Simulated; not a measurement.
## Finding the fault: H-capped GaAs nanowire along [112] (32 atoms)

Program: an electronic-structure code. The cell: 8 Ga, 8 As and 16 H.

File input.yaml:

```yaml
crystal:
  lattice:
    - [17.54338, 0.0, 0.0]
    - [0.0, 16.1597, 0.0]
    - [0.0, 0.0, 6.92348]
  atoms:
    - { symbol: Ga, position: [0.32836, 0.37541, 0.50149] }
    - { symbol: As, position: [0.32965, 0.42521, 0.82914] }
    - { symbol: Ga, position: [0.32865, 0.57833, 0.83667] }
    - { symbol: As, position: [0.32898, 0.62621, 0.17076] }
    - { symbol: Ga, position: [0.44409, 0.3747, 0.99846] }
    - { symbol: As, position: [0.44345, 0.42452, 0.33506] }
    - { symbol: Ga, position: [0.44462, 0.57709, 0.33535] }
    - { symbol: As, position: [0.44449, 0.62837, 0.66124] }
    - { symbol: Ga, position: [0.55613, 0.3739, 0.50303] }
    - { symbol: As, position: [0.55601, 0.42328, 0.83365] }
    - { symbol: Ga, position: [0.55856, 0.57823, 0.8294] }
    - { symbol: As, position: [0.55684, 0.62768, 0.16493] }
    - { symbol: Ga, position: [0.67026, 0.37411, 0.00278] }
    - { symbol: As, position: [0.67233, 0.42199, 0.33388] }
    - { symbol: Ga, position: [0.67023, 0.5775, 0.33691] }
    - { symbol: As, position: [0.67136, 0.62561, 0.66596] }
    - { symbol: H, position: [0.25792, 0.40771, 0.39484] }
    - { symbol: H, position: [0.32942, 0.27851, 0.4996] }
    [... 8 atom lines left out ...]
    - { symbol: H, position: [0.66926, 0.27961, 0.00085] }
    - { symbol: H, position: [0.74414, 0.40939, 0.89139] }
    - { symbol: H, position: [0.74146, 0.39454, 0.43569] }
    - { symbol: H, position: [0.74435, 0.61057, 0.2316] }
    - { symbol: H, position: [0.66907, 0.72284, 0.66915] }
    - { symbol: H, position: [0.74203, 0.59411, 0.76982] }
kpoints:
  mp_grid: { grid: [1, 1, 2] }
hamiltonian:
  xc: pbe
scf:
  occupations: { method: gaussian, width: 0.025 }
  max_iter: 50
output:
  forces: true
magnetization:
  spin_polarized: [1, 2]
```

Started as:

```bash
> dft run input.yaml --threads 8 --pin off --max-ram 15872MiB --backend cpu --events-out ev --progress --plain --runs-dir out
```

Log:

```text
Error: YAML parse error: error: line 49 column 19: expected string scalar
  --> <input>:49:19
   |
47 |   forces: true
48 | magnetization:
49 |   spin_polarized: [1, 2]
   |                   ^ expected string scalar
```

Wall time 0.02 s (8 threads of AMD EPYC 9R45, shared host); peak memory 0.028 GiB.

**Question.** What is wrong with this input, and how is it mended?

A value that the key doesn't take: magnetization.spin_polarized = [1, 2].

The fix is to take out magnetization.spin_polarized.

The program refused it before any cycle.

[Logs are printed without paths, hosts, clocks, repeated set-up lines and the standing remarks that a program may print on its own settings, such as how far it seeks lower states.]

[Hosts, paths, dates, database ids (printed as entryN), source tags and the programs' standing remarks are cut or masked in the printed files.]
